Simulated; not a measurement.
# Localised basis functions on random alloy of the zinc-blende GaP-InP line, x = 0.125 (64 atoms)

Wanted: errors and times of a linear-scaling basis for random alloy of the zinc-blende GaP-InP line, x = 0.125 (64 atoms). A setting counts as converged where the r.m.s. difference of forces stays under 1 % of the r.m.s. force.

Method: Kohn-Sham DFT, PBE, PAW (set soft_2), plane waves.

**1. Set-up**

The cell holds 64 atoms: 28 Ga, 32 P and 4 In. Its edges and angles: a = 11.133 Å, b = 11.133 Å, c = 11.133 Å, α = 90.0°, β = 90.0°, γ = 90.0°. It derives from GaP (zinc-blende GaP-InP) and InP, repeated 2×2×2. Zinc-blende GaP-InP: 64 atoms, 4 of 32 Ga sites given to In at random, cell and internal coordinates interpolated linearly between the end members (Vegard's rule); not relaxed, displaced by a Gaussian of 0.02 Å. Lattice constants are starting values near those of PBE.

What the set-up can't give: The host structure and its lattice constant were typed by rule, without a check against the phase diagram. Only the Γ point is sampled, in a cell whose shortest periodic width is 11 Å.

**2. Plane-wave single point**

The first run uses the default basis; a harder plane-wave run follows as the reference for the support functions.

Contents of input.yaml:

```yaml
crystal:
  lattice:
    - [11.1325, 0.0, 0.0]
    - [0.0, 11.1325, 0.0]
    - [0.0, 0.0, 11.1325]
  atoms:
    - { symbol: Ga, position: [0.00292, 0.9989, 0.99905] }
    - { symbol: P, position: [0.12307, 0.12655, 0.12087] }
    - { symbol: Ga, position: [0.00313, 0.24863, 0.25057] }
    - { symbol: P, position: [0.12455, 0.37763, 0.3713] }
    - { symbol: Ga, position: [0.24942, 0.99931, 0.25204] }
    - { symbol: P, position: [0.37302, 0.12469, 0.37342] }
    - { symbol: Ga, position: [0.25008, 0.25105, 0.99802] }
    - { symbol: P, position: [0.37706, 0.37662, 0.1259] }
    - { symbol: Ga, position: [0.00162, 0.99877, 0.49978] }
    - { symbol: P, position: [0.12332, 0.12452, 0.62595] }
    - { symbol: Ga, position: [0.99876, 0.24929, 0.74877] }
    - { symbol: P, position: [0.12348, 0.37379, 0.87498] }
    - { symbol: Ga, position: [0.24799, 0.00042, 0.75298] }
    - { symbol: P, position: [0.37633, 0.12466, 0.87341] }
    - { symbol: Ga, position: [0.24866, 0.25304, 0.50009] }
    - { symbol: P, position: [0.37386, 0.37534, 0.62877] }
    - { symbol: Ga, position: [0.00022, 0.50111, 0.00054] }
    - { symbol: P, position: [0.12437, 0.62295, 0.12437] }
    - { symbol: Ga, position: [0.99962, 0.75105, 0.25151] }
    - { symbol: P, position: [0.12667, 0.87551, 0.37659] }
    - { symbol: In, position: [0.24864, 0.50225, 0.25092] }
    - { symbol: P, position: [0.37446, 0.62588, 0.37486] }
    - { symbol: Ga, position: [0.25203, 0.75273, 0.00393] }
    - { symbol: P, position: [0.37249, 0.87241, 0.12409] }
    - { symbol: Ga, position: [0.00029, 0.50157, 0.50057] }
    - { symbol: P, position: [0.12137, 0.62445, 0.62649] }
    - { symbol: Ga, position: [0.00041, 0.75137, 0.7496] }
    - { symbol: P, position: [0.12464, 0.87534, 0.87574] }
    - { symbol: In, position: [0.25036, 0.50021, 0.7488] }
    - { symbol: P, position: [0.37568, 0.62522, 0.87703] }
    - { symbol: Ga, position: [0.25215, 0.75033, 0.49933] }
    - { symbol: P, position: [0.37385, 0.87576, 0.62514] }
    - { symbol: Ga, position: [0.49938, 8.0e-05, 0.99889] }
    - { symbol: P, position: [0.62625, 0.1242, 0.1272] }
    - { symbol: Ga, position: [0.50072, 0.25107, 0.24803] }
    - { symbol: P, position: [0.6253, 0.37633, 0.37329] }
    - { symbol: Ga, position: [0.74952, 6.0e-05, 0.24753] }
    - { symbol: P, position: [0.87557, 0.12652, 0.37346] }
    - { symbol: Ga, position: [0.75063, 0.24764, 0.99993] }
    - { symbol: P, position: [0.8721, 0.37701, 0.12573] }
    - { symbol: Ga, position: [0.49996, 0.99861, 0.50229] }
    - { symbol: P, position: [0.62853, 0.12166, 0.62722] }
    - { symbol: In, position: [0.50292, 0.25061, 0.74785] }
    - { symbol: P, position: [0.62655, 0.37467, 0.87392] }
    - { symbol: Ga, position: [0.74779, 0.00099, 0.75142] }
    - { symbol: P, position: [0.87388, 0.12594, 0.87294] }
    - { symbol: In, position: [0.75144, 0.25008, 0.49966] }
    - { symbol: P, position: [0.87482, 0.37656, 0.62635] }
    - { symbol: Ga, position: [0.50095, 0.50025, 0.00014] }
    - { symbol: P, position: [0.62611, 0.62542, 0.12623] }
    - { symbol: Ga, position: [0.49944, 0.74563, 0.25187] }
    - { symbol: P, position: [0.62893, 0.87579, 0.37482] }
    - { symbol: Ga, position: [0.74975, 0.49979, 0.25003] }
    - { symbol: P, position: [0.87298, 0.62407, 0.37321] }
    - { symbol: Ga, position: [0.75045, 0.74947, 0.00089] }
    - { symbol: P, position: [0.87469, 0.87677, 0.12538] }
    - { symbol: Ga, position: [0.50394, 0.49659, 0.49884] }
    - { symbol: P, position: [0.62662, 0.62954, 0.62455] }
    - { symbol: Ga, position: [0.50008, 0.74959, 0.75239] }
    - { symbol: P, position: [0.62448, 0.87622, 0.87443] }
    - { symbol: Ga, position: [0.74771, 0.50056, 0.7509] }
    - { symbol: P, position: [0.87732, 0.6248, 0.87389] }
    - { symbol: Ga, position: [0.75101, 0.75043, 0.5005] }
    - { symbol: P, position: [0.87487, 0.87708, 0.62566] }
kpoints:
  mp_grid: { grid: [1, 1, 1] }
hamiltonian:
  xc: pbe
scf:
  occupations: { method: fixed }
output:
  forces: true
  stress: true
  populations: true
  dos:
    method: { smearing: { sigma: 0.08 } }
    de: 0.1
    projected: { site_lists: { Ga: [Ga], In: [In], P: [P] } }
  eigenvalues: true
  write_density: true
  write_potential: true
  volumetric_format: npy
  elf: true
```

Command:

```bash
> dft run input.yaml --threads 4 --pin off --max-ram 8192MiB --backend cpu --events-out ev --progress --plain --runs-dir out
```

Numbers of over 12 decimals in the logs are rounded to 6 here.

What it wrote:

```text
Engine: dft, x86_64-unknown-linux-gnu
Pseudopotentials: kind: paw
Pseudopotential: Ga, paw, valence charge 13, recommended cutoff 420 eV (normal), Ga.paw
Pseudopotential: P, paw, valence charge 5, recommended cutoff 420 eV (normal), P.paw
Pseudopotential: In, paw, valence charge 13, recommended cutoff 420 eV (normal), In.paw
Functional definition: PBE
  parameter kappa = 0.804
  parameter beta = 0.066725
  exchange = pbe_x(kappa = kappa, mu = beta*pi^2/3)
  correlation = pbe_c(beta = beta)
Crystal: 64 atoms, lattice volume = 1379.679 Å³
Basis set: ecut = 420 eV, 27081 PW (Γ), exchange–correlation on 150×150×150 points (8 copies of the dense FFT grid, shifted against one another)
Bands: 352, of which v1, the nominal top of the filled ones, is band 288 counted from 1 (287 counted from 0)
Symmetry: 1 space group operations
Space group: P1 (ITA 1), of the structure as read, at distance tolerance 1.1e-4 Å
k-points: 1
Non-local potential: Ga, projectors of the file, l = 0: 2, l = 1: 2, l = 2: 3, l = 3: 1
Non-local potential: P, projectors of the file, l = 0: 2, l = 1: 2, l = 2: 2
Non-local potential: In, projectors of the file, l = 0: 2, l = 1: 2, l = 2: 2, l = 3: 2
PAW form: soft (Blöchl's): semilocal exchange-correlation on the pseudo side does not see the compensation charge
PAW one-centre angular grid: Ga, 590 points (default); XC on 64 Gauss nodes
PAW one-centre angular grid: P, 110 points (default); XC on 64 Gauss nodes
PAW one-centre angular grid: In, 590 points (default); XC on 64 Gauss nodes
Initial density: superposition of atomic densities (neutral atoms: chi_scale 0, normalization atom), corrected by the library's trained network
Initial wavefunctions: pseudopotential atomic-orbital guess
Functional: x = pbe(κ = 0.804, μ = 0.219515), c = pbe(β = 0.066725)
SCF iter   1: F=—  HF=-152516.490751 eV  |F-HF|=—  |Δ(HF+E_count)|=         —  Δρ=1.59e-3  dr2=3.19e-2  ethr=1.77e-3  ⟨swp⟩=6.0  Hψ=1210  notcnv=0  defer=62
preconditioner: auto → Resta (q_TF=auto, 2.359 Å⁻¹)  ε∞=4.0  [insulator: Δε(μ)=1.284 eV  Ē_g=13.792 eV  n_scr=304 (ndim 8)  ℏωp=24.0 eV  f_vac=0.018  ε∞_Penn≈4.0]
SCF iter   2: F=—  HF=-152516.438365 eV  |F-HF|=—  |Δ(HF+E_count)|=   5.24e-2  Δρ=6.23e-4  dr2=6.06e-3  ethr=5.54e-6  ⟨swp⟩=3.0  Hψ=767  notcnv=0  defer=62
SCF iter   3: F=—  HF=-152516.439211 eV  |F-HF|=—  |Δ(HF+E_count)|=   8.46e-4  Δρ=3.72e-4  dr2=1.05e-3  ethr=1.05e-6  ⟨swp⟩=2.0  Hψ=583  notcnv=0  defer=62
SCF iter   4: F=—  HF=-152516.438500 eV  |F-HF|=—  |Δ(HF+E_count)|=   7.12e-4  Δρ=1.29e-4  dr2=1.77e-4  ethr=1.82e-7  ⟨swp⟩=2.0  Hψ=516  notcnv=0  defer=62
SCF iter   5: F=—  HF=-152516.438607 eV  |F-HF|=—  |Δ(HF+E_count)|=   1.07e-4  Δρ=3.72e-5  dr2=1.72e-5  ethr=3.07e-8  ⟨swp⟩=2.0  Hψ=581  notcnv=0  defer=62
SCF iter   6: F=—  HF=-152516.437809 eV  |F-HF|=—  |Δ(HF+E_count)|=   7.98e-4  Δρ=1.88e-5  dr2=3.04e-6  ethr=2.98e-9  ⟨swp⟩=2.0  Hψ=581  notcnv=0  defer=62
SCF iter   7: F=—  HF=-152516.437811 eV  |F-HF|=—  |Δ(HF+E_count)|=   1.91e-6  Δρ=4.10e-6  dr2=5.35e-7  ethr=5.28e-10  ⟨swp⟩=2.0  Hψ=581  notcnv=0  defer=62
SCF iter   8: F=—  HF=-152516.437811 eV  |F-HF|=—  |Δ(HF+E_count)|=   1.30e-7  Δρ=2.45e-6  dr2=5.51e-8  ethr=1.74e-11  ⟨swp⟩=29.0  Hψ=3941  notcnv=0
SCF iter   9: F=-152516.437811 eV  HF=-152516.437811 eV  |F-HF|=2.18e-9  |Δ(HF+E_count)|=   1.05e-8  Δρ=8.64e-7  dr2=9.52e-9  ethr=9.56e-12  ⟨swp⟩=8.0  Hψ=2155  notcnv=0
SCF 1 converged in 9 iterations: F = -152516.437811 eV  dr2 = 9.52e-9
  greatest PAW one-centre occupation: 0.994 electrons in one spin orbital (limit 2), on the Ga atom at site 56 (counted from 0), in its partial waves of l = 2
SCF converged after 9 iterations
Free energy (F): -152516.437811 eV
Harris-Foulkes:  -152516.437811 eV  (|F-HF|=2.18e-9)
Internal energy: -152516.437811 eV  (E = F + TS)
E sigma→0 (E₀):  -152516.437811 eV
Fermi energy:    6.749367 eV
--- Per-component energies (eV) ---
  E_band       = -2024.209070
  E_kinetic    = 6456.922584
  E_local      = -68035.278628  (includes V_loc(G=0)·N_el)
  E_nonlocal   = 14464.714249
  E_hartree    = 31032.926260
  E_xc         = -4751.971728
  E_vxc        = -3951.298538  (∫ρ·V_xc dr)
  E_paw        = -90559.491446  (= ΣΔE_a)
  E_vpaw       = -13025.106989  (= ΣTr[D̂ρ^β])
  E_aug_tail   = -0.003014  (compensation charges beyond the density's cutoff)
  E_ewald      = -41124.256089
  E_smearing   = -0.000000  (= −TS)
  E_closure    = 0.000000  (closes the sum)
  Σ components = -152516.437811   (vs F -152516.437811, Δ=0.00e0)
--- Forces (eV/Å), atoms counted from 1 ---
  atom   1  Ga    -0.48262841     0.17289284    -0.04064577
  atom   2  P      0.42292553    -0.16848813     0.39868727
  atom   3  Ga    -0.41309343     0.16553504    -0.25861915
  atom   4  P     -1.04492679    -1.23192751     1.54167291
  atom   5  Ga    -0.11546728     0.11228227    -0.44982656
  atom   6  P      0.30372664     0.19981758     0.27971956
  atom   7  Ga     0.14341783    -0.05721084     0.09677743
  atom   8  P      0.62236872    -0.93980895    -1.03094748
  atom   9  Ga    -0.24413386     0.18811439    -0.02673373
  atom  10  P      0.20192211     0.12426071    -0.11986629
  atom  11  Ga    -0.01385393     0.12059367     0.10629389
  atom  12  P     -0.77299332    -0.71605642     0.79219646
  atom  13  Ga     0.11977820     0.00462515    -0.21161321
  atom  14  P     -0.95401674    -0.72138732     0.98849483
[...]
atom  63  Ga     0.18450585     0.14646262    -0.10933981
  atom  64  P      0.01528982    -0.11763254     0.01208621
  max |Σ_I F_I| component: 2.62e-6 eV/Å
--- Stress (GPa, compression-positive) ---
        0.776486       0.015846      -0.053724
        0.015846       0.768347       0.115134
       -0.053724       0.115134       0.722159
  P = ⅓ Tr σ = 0.7557 GPa (7.557 kbar)
--- Band table (eV) ---
  k-point 0: bands = ["-7.9402", "-7.9374", "-7.9262", "-7.9170", [... 336 levels ...], "11.4332", "11.4392", "11.4584", "11.4826", "11.5020", "11.5646", "12.0935", "12.1135", "12.1150", "12.1498", "12.1566", "12.1751"]
--- Löwdin populations: 64 sites ---
  site symbol       q [e]
     0     Ga     12.9181
     1      P      5.0349
     2     Ga     12.9171
[...]
63      P      5.0381
  spilling = 0.002610 (of n_electrons = 576.000000)
```

Run time: 20 s. Hardware: 4 threads of Intel Xeon Platinum 8488C (Sapphire Rapids), shared host; peak memory 1.7 GiB; 67 s of CPU time.

The column dr2 measures how far the density is from self-consistency, as an energy; F and HF (Harris–Foulkes) agree once it is small.

The run gave:

| Item | Value |
| --- | --- |
| free energy | -152516.4378 eV |
| free energy per atom | -2383.0693 eV/atom |
| SCF cycles | 9 |
| pressure | 0.7557 GPa |
| r.m.s. force component | 0.5114 eV/Å |
| longest force | 2.577 eV/Å |
| Fermi energy | 6.749 eV |
| gap (highest filled to lowest empty level) | 1.272 eV |
| spilling of the projection | 0.00261 |

The r.m.s. force component of 0.51 eV/Å and the pressure of 0.76 GPa set the scale for the differences below.

**3. Plane waves at 750 eV (750 eV)**

The grid of the support functions holds more waves than the default cutoff, so they are judged against a harder plane-wave run.

input.yaml, the sections that differ from step 2:

```yaml
output:
  forces: true
  eigenvalues: true
basis:
  ecutwfc: "750 eV"
# crystal, kpoints, hamiltonian, scf: as in step 2
```

What it wrote:

```text
[...]
Crystal: 64 atoms, lattice volume = 1379.679 Å³
Basis set: ecut = 750 eV, 64229 PW (Γ), exchange–correlation on 200×200×200 points (8 copies of the dense FFT grid, shifted against one another)
Bands: 352, of which v1, the nominal top of the filled ones, is band 288 counted from 1 (287 counted from 0)
Symmetry: 1 space group operations
[...]
k-points: 1
[...]
SCF iter   1: F=—  HF=-152516.562613 eV  |F-HF|=—  |Δ(HF+E_count)|=         —  Δρ=1.80e-3  dr2=3.45e-2  ethr=1.77e-3  ⟨swp⟩=6.0  Hψ=1253  notcnv=0  defer=62
[...]
SCF iter   3: F=—  HF=-152516.513156 eV  |F-HF|=—  |Δ(HF+E_count)|=   1.72e-3  Δρ=5.22e-4  dr2=2.05e-3  ethr=1.03e-6  ⟨swp⟩=2.0  Hψ=583  notcnv=0  defer=43
automatic band count: iteration 3 solves 333 bands in place of 352: the levels show a gap, and the empty bands left out lie too high to hold charge; the band table lists the bands solved (type scf.n_extra_bands for more)
SCF iter   4: F=—  HF=-152516.511308 eV  |F-HF|=—  |Δ(HF+E_count)|=   1.85e-3  Δρ=1.79e-4  dr2=2.93e-4  ethr=3.56e-7  ⟨swp⟩=2.0  Hψ=583  notcnv=0  defer=43
[...]
SCF iter   9: F=-152516.510359 eV  HF=-152516.510359 eV  |F-HF|=2.28e-8  |Δ(HF+E_count)|=   2.10e-8  Δρ=1.07e-6  dr2=1.23e-8  ethr=1.74e-11  ⟨swp⟩=21.0  Hψ=2207  notcnv=0
SCF 1 converged in 9 iterations: F = -152516.510359 eV  dr2 = 1.23e-8
[...]
SCF converged after 9 iterations
Free energy (F): -152516.510359 eV
[...]
Internal energy: -152516.510359 eV  (E = F + TS)
E sigma→0 (E₀):  -152516.510359 eV
Fermi energy:    6.748786 eV
[...]
Σ components = -152516.510359   (vs F -152516.510359, Δ=0.00e0)
--- Forces (eV/Å), atoms counted from 1 ---
  atom   1  Ga    -0.48262864     0.17289258    -0.04064338
  atom   2  P      0.42291460    -0.16849283     0.39867155
  atom   3  Ga    -0.41308168     0.16557541    -0.25855963
  atom   4  P     -1.04464955    -1.23164294     1.54139018
[...]
atom  64  P      0.01529049    -0.11763082     0.01208304
  max |Σ_I F_I| component: 2.69e-6 eV/Å
--- Band table (eV) ---
[...]
```

Run time: 19 s. Hardware: 4 threads; peak memory 3.5 GiB; 73 s of CPU time.

Forces differ from the reference by 0.15 meV/Å r.m.s., 0.030 % of their size, well within a tolerance of 1 %; the energy by -1.1 meV/atom.

**4. Support functions medium**

With localised support functions most steps grow linearly with size, though the diagonalisation grows faster unless the density matrix is cut; this run measures error and cost at this size. Besides, the program derives a nominal cutoff of 420 eV for this run, against the reference's 750.

This step: Kohn-Sham DFT, PBE, PAW (set soft_2), localised support functions (medium).

input.yaml, the sections that differ from step 3:

```yaml
scf:
  occupations: { method: fixed }
  eigensolver: { kind: { support_functions: { accuracy: medium } } }
  max_iter: 150
# crystal, kpoints, hamiltonian, output: as in step 3
# basis: removed
```

What it wrote:

```text
Warning: scf.eigensolver.kind.support_functions: disabling space-group detection — the functions' gradient is summed over unrotated k-points, so no spatial operation reduces the k-mesh or symmetrises the density; time reversal is kept, so that k and −k are solved as one point where they differ and the mesh holds both, and exact exchange and, on two spinor components, a DFT+U term hold to it where the run has them: [...]
settings of this run that can trade accuracy for cost: scf.eigensolver.kind.support_functions [...]
[...]
Crystal: 64 atoms, lattice volume = 1379.679 Å³
Basis set: ecut = 420 eV, 27081 PW (Γ), exchange–correlation on 150×150×150 points (8 copies of the dense FFT grid, shifted against one another)
Bands: 346, of which v1, the nominal top of the filled ones, is band 288 counted from 1 (287 counted from 0)
Symmetry: 1 space group operations
k-points: 1
[...]
SCF iter   1: F=—  HF=-152491.777323 eV  |F-HF|=—  |Δ(HF+E_count)|=         —  Δρ=3.63e-2  dr2=1.42e1  ethr=1.00e-1
[...]
SCF iter  12: F=—  HF=-152516.490501 eV  |F-HF|=—  |Δ(HF+E_count)|=   1.37e-3  Δρ=1.41e-5  dr2=1.90e-6  ethr=1.01e-9  κ⁻¹=4.7e-7(r=7)
SCF iter  13: F=-152516.491687 eV  HF=-152516.491687 eV  |F-HF|=2.47e-7  |Δ(HF+E_count)|=   1.19e-3  Δρ=3.13e-6  dr2=1.53e-7  ethr=3.29e-10
SCF 1 converged in 13 iterations: F = -152516.513717 eV  dr2 = 1.53e-7
[...]
SCF converged after 13 iterations
Stability not checked: this state was not tested for a lower state beside it, because the mixer in use, unlike msr1, does not test its closes by its own steps (another_mixer; see scf.mixing.algorithm and scf.lower_state_search)
Free energy (F): -152516.513717 eV
[...]
Internal energy: -152516.513717 eV  (E = F + TS)
E sigma→0 (E₀):  -152516.513717 eV
Fermi energy:    6.748613 eV
[...]
Σ components = -152516.513717   (vs F -152516.513717, Δ=0.00e0)
--- Forces (eV/Å), atoms counted from 1 ---
  atom   1  Ga    -0.48287278     0.17314910    -0.04068655
  atom   2  P      0.42279195    -0.16869676     0.39836954
  atom   3  Ga    -0.41322293     0.16545893    -0.25845298
  atom   4  P     -1.04471044    -1.23182484     1.54137503
[...]
atom  64  P      0.01517559    -0.11749963     0.01236857
  max |Σ_I F_I| component: 1.58e-3 eV/Å
--- Band table (eV) ---
[...]
```

The job ended after 1.7 min (4 threads; peak memory 3.3 GiB; 6.5 min of CPU time).

The program notes that the band table was not solved further than the SCF left it and it switched symmetry off.

Keys that differ from the reference: basis.ecutwfc removed, support_functions.accuracy = "medium" and scf.max_iter = 150.

Forces differ from the reference by 0.21 meV/Å r.m.s., 0.041 % of their size, well within a tolerance of 1 %; the energy by -0.052 meV/atom. It took 5.3 times the reference's time (shared host, so rough). The two runs also began from different starting densities, which bears on cycles and time.

(Part 1 of 4 ends here.)

[Logs are printed without paths, hosts, clocks, repeated set-up lines and the standing remarks that a program may print on its own settings, such as how far it seeks lower states.]

[Hosts, paths, dates, database ids (printed as entryN), source tags and the programs' standing remarks are cut or masked in the printed files.]
